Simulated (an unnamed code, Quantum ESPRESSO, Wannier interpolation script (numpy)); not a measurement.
## Berry curvature and Hall response of free-standing square Ni monolayer, spacing 2.629 A

Wanted: a Wannier model of free-standing square Ni monolayer, spacing 2.629 A with spin–orbit coupling, checked against the run, and its Hall response.

Main program and level: unnamed code; PBE, plane waves, spinors with spin–orbit coupling; Wannier interpolation.

This is a report of a sequence of runs, with most program output left out.

### Step 1. Starting point

The cell holds 1 atom: 1 Ni. Cell: a = 2.629 Å, b = 2.629 Å, c = 14.000 Å, α = 90.0°, β = 90.0°, γ = 90.0°. model lattice. Vacuum lies along c.

Coordinates:

```cif
data_structure
_symmetry_space_group_name_H-M 'P 1'
_symmetry_Int_Tables_number 1
_cell_length_a 2.6290
_cell_length_b 2.6290
_cell_length_c 14.0000
_cell_angle_alpha 90.000
_cell_angle_beta 90.000
_cell_angle_gamma 90.000
_cell_volume 96.76
loop_
_atom_site_label
_atom_site_type_symbol
_atom_site_fract_x
_atom_site_fract_y
_atom_site_fract_z
_atom_site_occupancy
Ni1 Ni 0.00000 0.00000 0.50000 1
```

 

### Step 2. The state with spin–orbit coupling

Without spin–orbit coupling the anomalous Hall conductivity of a collinear magnet vanishes, so the run uses two-component states. It also sets the energy scale for the windows of the Wannier step. With the coupling on, the direction of the moments lowers the symmetry and decides which components may be finite. A path through the zone is solved too, as a test for the model.

Starting order: parallel moments, majority spin along (0.00, 0.00, 1.00).

Input file input.yaml:

```yaml
crystal:
  lattice:
    - [2.629, 0.0, 0.0]
    - [0.0, 2.629, 0.0]
    - [0.0, 0.0, 14.0]
  atoms:
    - { symbol: Ni, position: [0.0, 0.0, 0.5], spin: 1.0, spin_axis: [0.0, 0.0, 1.0] }
kpoints:
  mp_grid: { grid: [8, 8, 1] }
  band_path:
    path: [[0.0, 0.0, 0.0], [0.0, 0.5, 0.0], [0.5, 0.5, 0.0], [0.0, 0.0, 0.0]]
    npoints: 15
scf:
  occupations: { method: fermi_dirac, width: 0.05 }
  n_extra_bands: 10
  max_iter: 120
hamiltonian:
  xc: pbe
  pseudopotentials: { kind: nc_fr }
magnetization:
  noncollinear: true
  spin_orbit: true
basis:
  ecutwfc: 1070.0
output:
  write_bands: true
  eigenvalues: true
checkpoint:
  write: ck
```

Launch:

```console
$ dft run input.yaml --threads 2 --pin off --max-ram 6144MiB --backend cpu --events-out ev --progress --plain --runs-dir out
```

It took 56 s on 2 threads of Arm Neoverse V2, shared host; peak memory 0.83 GiB; 1.9 min of CPU time.

This step gave:

```yaml
fermi_energy: -2.316 eV
magnetization: 0.9836 μB
```

Spin moment about the atom, smooth weight 0.5 Å wide by atom:

```tsv
atom	x (μB)	y (μB)	z (μB)	size
Ni1	0.000	0.000	0.988	0.988
```

The run ends ferromagnetic, in the typed pattern.

The cutoff lies under the one recommended for these potentials, to save time; total energies need not be converged at it.

### Step 3. Wannier functions

The dense sums are done on a tight-binding model made from this coarse mesh. The frozen window covers the Fermi energy, where the model has to be best; the outer window reaches high to give the trial orbitals states to project on.

Trial orbitals: Ni 4s, Ni 4p and Ni 3d (18 spinor functions). The windows are counted from the Fermi energy of the run before: outer to 38.0 eV above it, frozen to 3.0 eV.

input.yaml, the sections that differ from step 2:

```yaml
kpoints:
  mp_grid: { grid: [8, 8, 1] }
checkpoint:
  read: ck
  post_process_only: true
output:
  wannier:
    kmesh: [5, 5, 1]
    projections:
      - { species: Ni, l: s, shell: 4 }
      - { species: Ni, l: p, shell: 4 }
      - { species: Ni, l: d, shell: 3 }
    seedname: w
    disentanglement:
      window: [-6.74, 35.68]
      frozen_window: [-6.74, 0.68]
      conv_tol: 1.0e-07
      mix: 0.5
    minimise: true
    conv_tol: 1.0e-05
    max_iter: 1500
    write_tb: true
    ahc: { kmesh: [20, 20, 1], sigma_tolerance_s_per_cm: 25.0 }
# crystal, scf, hamiltonian, magnetization, basis: as in step 2
```

Wall time 4.4 min (2 threads); peak memory 1.9 GiB; 8.6 min of CPU time.

Numbers from this step:

| Quantity | Value |
| --- | --- |
| gauge-invariant spread | 12.72 Å² |
| total spread | 16.07 Å² |
| line searches of the spread | 44 |
| subspace iterations | 63 |
| mean miss of frozen states between mesh points | 0.02839 eV |

w.ahc.toml

```text
mesh = [20, 20, 1]
sigma_tolerance_s_per_cm = 25.0
# the errors of sigma are of its sum over the zone: they say nothing of the Wannier model that is summed
dis_n_iter = 63
dis_converged = true
minimise_n_iter = 44
minimise_converged = true
minimise_end = "settled"
b_vectors_match_mmn = true
fermi_source = "both-meshes"

[[fermi]]
fermi_ev = -2.3109
sigma_source = "wannier-interpolation"
sigma_s_per_cm = [-0.0008, 0.0010, 199.8972]

[fermi.scan]
fermi_ev = -2.3109
bz_sum = "stratified"
sigma_s_per_cm = [-0.0008, 0.0010, 199.8972]
sigma_error_s_per_cm = [0.0001, 0.0001, 2.5669]
stratified_sigma_s_per_cm = [-0.0008, 0.0010, 199.8972]
stratified_standard_error_s_per_cm = [0.0001, 0.0001, 2.5669]
near_crossing_error_s_per_cm = 1.9269
filled_states_min_max = [9, 12]
cells_refined = 0

[fermi.scan.terms_ang2]
omega_bar = [0.0000, -0.0000, -0.0021]
d_a = [-0.0000, -0.0000, -0.0057]
d_d = [0.0000, 0.0000, -0.7867]
```

The run warns that some states missed the solver's threshold; the test on the path below shows whether that reached the model.

### Step 4. Berry-phase sums

Now the model is summed over the zone. Several meshes show the convergence; the finer ones use the symmetry of the state to skip equivalent points.

A script picks the subspace from the projections, lowers the spread by a short descent, and takes spin and orbital operators from the orthonormalised projections. Pairs of states closer than 0.02 eV are damped in the spin and orbital sums (the key broadening serves the optics alone). Meshes are rounded to multiples of the Wannier mesh, and the results are averaged over the point group, which imposes its zeros and equalities. The tops of the windows are set anew from the energies on the Wannier mesh. The cell holds 14.0 Å along the normal, vacuum included. Logs give S/cm of that cell; tables and results give the sheet's conductance, and components with a current or field along the normal have no meaning. The axis is that of the majority spin, which the programs print as a positive magnetization.

Input file berry.in:

```
seed = w
model = projections
fermi_energy = -2.31593
temperature = 200
threads = 2
electrons = 10
moments = -0.000 -0.000 0.988
meshes = 60 60 1  135 135 1  200 200 1
reduce_mesh = true
outer_window = -6.74 35.18
frozen_window = -6.74 0.68
subspace_iterations = 15
spread_steps = 150
start = atomic
broadening = 0.2
plane = -0.5 -0.5 -0.0  1 0 0  0 1 0
plane_points = 61
node_window = 0.2
node_mesh = 14
tight_binding_limit = true
bands_file = bands.tsv
path = 0 0 0  0 0.5 0  0.5 0.5 0  0 0 0
check_window = 1.5
```

Launch:

```console
$ python berry.py berry.in
```

Run time: 6.7 s. Hardware: 2 threads; peak memory 0.21 GiB.

The model follows the run's bands within 1.5 eV of the Fermi energy to 8.1 meV r.m.s. and 54 meV at worst, inside the 50 and 400 meV that were set as limits.

Wannier model against the run's bands. The electronic bands at the labelled points (eV, zero at the Fermi level of the self-consistent run; # counts the bands kept):

```tsv
point	#6	#7	#8	#9	#10	#11	#12	#13
Γ	-1.23	-1.11	-0.97	-0.79	0.17	0.26	0.29	1.48
0.53 of the way	-1.21	-1.11	-1.10	-0.61	-0.53	-0.05	0.27	3.90
X	-1.05	-0.84	-0.32	-0.28	0.31	1.40	1.46	3.16
0.53 of the way	-0.92	-0.69	-0.56	-0.24	-0.13	3.92	4.00	4.01
M	-0.60	-0.56	-0.41	-0.10	0.59	6.32	6.35	6.46
0.53 of the way	-1.25	-1.01	-0.79	-0.48	-0.45	-0.13	-0.07	6.60
Γ	-1.23	-1.11	-0.97	-0.79	0.17	0.26	0.29	1.48
```

The same for DFT:

```tsv
point	#6	#7	#8	#9	#10	#11	#12	#13
Γ	-1.23	-1.11	-0.98	-0.79	0.17	0.26	0.29	1.48
X	-1.06	-0.85	-0.32	-0.28	0.31	1.44	1.48	3.04
M	-0.60	-0.56	-0.41	-0.10	0.60	6.01	6.05	6.14
Γ	-1.23	-1.11	-0.98	-0.79	0.17	0.26	0.29	1.48
```

On the meshes from coarse to fine the Hall conductance at 200 K reads 0.769, 0.767 and 0.766 e²/h. The last step changes it by under 1 %, so at the Fermi energy the sum has settled for this model.

On the meshes from coarse to fine the spin Hall component z:xy at 200 K reads 0.331, 0.332 and 0.331 (hbar/e) e²/h. The last step changes it by under 1 %, so at the Fermi energy the sum has settled for this model.

T = 200 K, mesh [200, 200, 1]. The anomalous Hall conductivity, xy by shift of the Fermi energy, zero at the neutral filling:

```tsv
shift of the Fermi energy (eV)	anomalous Hall conductivity, xy (e²/h)
-1.50	-0.541
-1.40	-2.48
-1.35	-2.76
-1.25	-1.79
-1.20	-0.815
-1.10	-1.52
-1.00	-1.68
-0.95	-0.928
-0.85	-0.263
-0.75	-0.455
-0.70	-0.191
-0.60	0.209
-0.55	0.199
-0.45	0.535
-0.35	1.04
-0.30	0.789
-0.20	1.75
-0.10	1.06
-0.05	0.835
0.00	0.766
0.05	0.786
0.10	0.868
0.20	0.809
0.30	0.446
0.35	0.24
0.45	0.128
0.55	0.101
0.60	0.092
0.70	0.077
0.75	0.071
0.85	0.06
0.95	0.052
1.00	0.048
1.10	0.042
1.20	0.037
1.25	0.035
1.35	0.03
1.40	0.028
1.50	0.025
```

T = 200 K, mesh [200, 200, 1]. The spin Hall conductivity, z:xy by shift of the Fermi energy, zero at the neutral filling:

```tsv
shift of the Fermi energy (eV)	spin Hall conductivity, z:xy ((hbar/e) e²/h)
-1.50	-0.167
-1.35	0.495
-1.20	-0.252
-1.05	-0.98
-0.95	-0.794
-0.80	0.017
-0.65	0.113
-0.50	0.033
-0.35	0.492
-0.20	0.681
-0.05	0.354
0.00	0.331
0.05	0.338
0.20	0.254
0.35	0.045
0.50	0.081
0.65	0.069
0.80	0.058
0.95	0.05
1.05	0.045
1.20	0.039
1.35	0.033
1.50	0.028
```

The orbital current is built from atom-centred L of all projected shells; its size, and at times its sign, hang on that choice and on the model.

T = 200 K, mesh [200, 200, 1]. Orbital Hall conductivity, z:xy against shift of the Fermi energy, zero at the neutral filling:

shift of the Fermi energy (eV), orbital Hall conductivity, z:xy ((hbar/e) e²/h) and a bar from the least value:
```
    -1.50       2.84 ##############################
    -1.40       2.65 ############################
    -1.35       2.56 ############################
    -1.25       2.02 #######################
    -1.20       2.26 #########################
    -1.10       0.81 #############
    -1.00       0.60 ###########
    -0.95       0.68 ###########
    -0.85       0.58 ###########
    -0.75       0.13 #######
    -0.70       0.30 ########
    -0.60       0.78 ############
    -0.55       1.26 ################
    -0.45       1.38 #################
    -0.35       1.14 ###############
    -0.30       1.37 #################
    -0.20       1.18 ################
    -0.10       0.62 ###########
    -0.05       0.41 #########
     0.00       0.30 ########
     0.05       0.23 ########
     0.10       0.14 #######
     0.20      -0.28 ###
     0.30      -0.65 
     0.35      -0.60 
     0.45      -0.55 #
     0.55      -0.52 #
     0.60      -0.51 #
     0.70      -0.47 ##
     0.75      -0.46 ##
     0.85      -0.42 ##
     0.95      -0.39 ##
     1.00      -0.37 ##
     1.10      -0.33 ###
     1.20      -0.28 ###
     1.25      -0.25 ###
     1.35      -0.18 ####
     1.40      -0.13 ####
     1.50      -0.01 ######
```

Sign(Ω) log10(1 + |Ω|/Å²), Ω along z of the filled states over k along [1.0, 0.0, 0.0] and k along [0.0, 1.0, 0.0].

Ten even steps from '0' (-1.04) to '9' (0.20), each cell a mean:
```
888898888888777777888888898888
888999888887765567788888999888
889998777776420024677777899988
999977765455678876554567779999
888776556778888888877655677888
888775568888888888888865577888
888755688877777777778886557888
888756887754555555457788657888
887647887631145541136788746788
776368887642788887246788863677
764088887654888888456788880467
764088887654888888456788880467
776368887642788887246788863677
887647887631145541136788746788
888756887754555555457788657888
888755688877777777778886557888
888775568888888888888865577888
888776556778888888877655677888
999977765455678876554567779999
889998777776420024677777899988
888999888887765567788888999888
888898888888777777888888898888
```
Columns: k along [1.0, 0.0, 0.0] from -0.5 to 0.5; rows upwards: k along [0.0, 1.0, 0.0] from -0.5 to 0.5.

### Step 5. A second gauge

The Hall conductivity doesn't hang on the choice of functions if both span the same states, so a second set is a check.

Input file berry.in:

```
seed = w
model = tb_file
fermi_energy = -2.31593
temperature = 200
threads = 2
electrons = 10
moments = -0.000 -0.000 0.988
meshes = 60 60 1  135 135 1
all_quantities = false
reduce_mesh = true
bands_file = bands.tsv
path = 0 0 0  0 0.5 0  0.5 0.5 0  0 0 0
check_window = 1.5
```

Launch:

```console
$ python berry.py berry.in
```

It took 1.1 s on 2 threads; peak memory 0.08 GiB.

Numbers from this step:

* miss along the path near the Fermi energy, r.m.s.: 0.01046 eV
* total spread: 16.07 Å²

On the same mesh the Hall value goes from 0.767 to 0.742 e²/h, a change of 3.3 %, so on this mesh it hardly hangs on this choice. The Nernst value goes from 0.075 to 0.067 nA/K.

### Step 6. A variant

One choice of the model is changed to see whether the results hang on it: a long subspace iteration.

Input file berry.in:

```
seed = w
model = projections
fermi_energy = -2.31593
temperature = 200
threads = 2
electrons = 10
moments = -0.000 -0.000 0.988
meshes = 60 60 1  135 135 1
reduce_mesh = true
outer_window = -6.74 35.18
frozen_window = -6.74 0.68
spread_steps = 150
start = atomic
broadening = 0.2
subspace_iterations = 120
bands_file = bands.tsv
path = 0 0 0  0 0.5 0  0.5 0.5 0  0 0 0
check_window = 1.5
```

Launch:

```console
$ python berry.py berry.in
```

Wall time 6.5 s (2 threads); peak memory 0.21 GiB; 8.1 s of CPU time.

Numbers from this step:

- gauge-invariant spread: 12.46 Å²
- miss along the path near the Fermi energy, r.m.s.: 0.008702 eV
- miss along the path near the Fermi energy, largest: 0.05825 eV
- total spread: 15.77 Å²

On the same mesh the Hall value goes from 0.767 to 0.744 e²/h, a change of 2.9 %, so on this mesh it hardly hangs on this choice. The Nernst value goes from 0.075 to 0.34 nA/K.

### Step 7. A variant

The frozen window is ended under the Fermi energy on purpose, to show what it protects.

Changes to berry.in since step 6:

```diff
@@ -10,3 +10,3 @@
 outer_window = -6.74 35.18
-frozen_window = -6.74 0.68
+subspace_iterations = 15
 spread_steps = 150
@@ -14,3 +14,3 @@
 broadening = 0.2
-subspace_iterations = 120
+frozen_window = -6.74 -2.82
 bands_file = bands.tsv
```

Launch:

```console
$ python berry.py berry.in
```

The job ended after 4.5 s (2 threads; peak memory 0.21 GiB; 6.1 s of CPU time).

This step gave:

```yaml
gauge_invariant_spread: 10.80 Å²
miss_along_the_path_near_the_fermi_energy_r_m_s: 0.1281 eV
miss_along_the_path_near_the_fermi_energy_largest: 1.260 eV
total_spread: 14.08 Å²
```

The miss along the path goes from 8.1 to 128 meV r.m.s. This model isn't held to the run's states at the Fermi energy, so its sums don't count.

### Step 8. Size in conductance quanta

The log gives 211.9 S/cm for a cell 14.00 Å high. A sheet's conductance is that value times the height: 211.9 S/cm × 14.00×10⁻⁸ cm = 2.967×10⁻⁵ S. One quantum is e²/h = 3.874×10⁻⁵ S, so the sheet carries 0.766 e²/h, whatever the vacuum.

### Step 9. Results

| Item | Value |
| --- | --- |
| state | ferromagnetic |
| anomalous Hall conductivity at 200 K, σ_xy | 0.766 e²/h |
| anomalous Nernst conductivity at 200 K | 0.081 nA/K, in doubt |
| spin Hall conductivity z:xy (spin:current,field) at 200 K | 0.331 (hbar/e) e²/h |
| Wannier functions | 18, miss along the path 8.1 meV r.m.s. near the Fermi energy |

**Reading.** At 200 K the intrinsic Hall conductivity of the sheet is 0.766 e²/h. The spin Hall conductivity z:xy is 0.331 (hbar/e) e²/h. Two sets of Wannier functions give Hall values 3.3 % apart on the same mesh. In doubt: the Nernst value (on a common mesh another Wannier model of this state gives 0.341 against 0.0755 for one component). A shift of the Fermi energy by ±0.1 eV moves the largest component between 0.766 and 1.06 e²/h. Leaving out the off-diagonal position elements (the tight-binding limit) moves the Hall vector by 0.84 %. The curvature on the map reaches about 58 Å². In the results only the spin Hall component with the spin along the moments is given; where spin–orbit splittings are small, it also hangs on the damping of close pairs (0.02 eV here). Only the intrinsic part is computed; wherever there are carriers, scattering adds side-jump and skew parts of either sign. The typed magnetic state was kept; it was not shown to be the lowest, and a real sample may order otherwise. The atoms were not relaxed.

[Logs and program files are shortened in this print: banners, set-up blocks, solver, clock and traceback lines can be left out without a mark of their own.]

[Logs are printed without paths, hosts, clocks, repeated set-up lines and the standing remarks that a program may print on its own settings, such as how far it seeks lower states.]

[Hosts, paths, dates, database ids (printed as entryN), source tags and the programs' standing remarks are cut or masked in the printed files.]

[Where a cell is said to come from a database of computed structures, the database is the Materials Project.]

[Lattice constants of own cells that a recipe calls measured were typed without a cited source.]

[This study's Quantum ESPRESSO runs used version 7.5.]
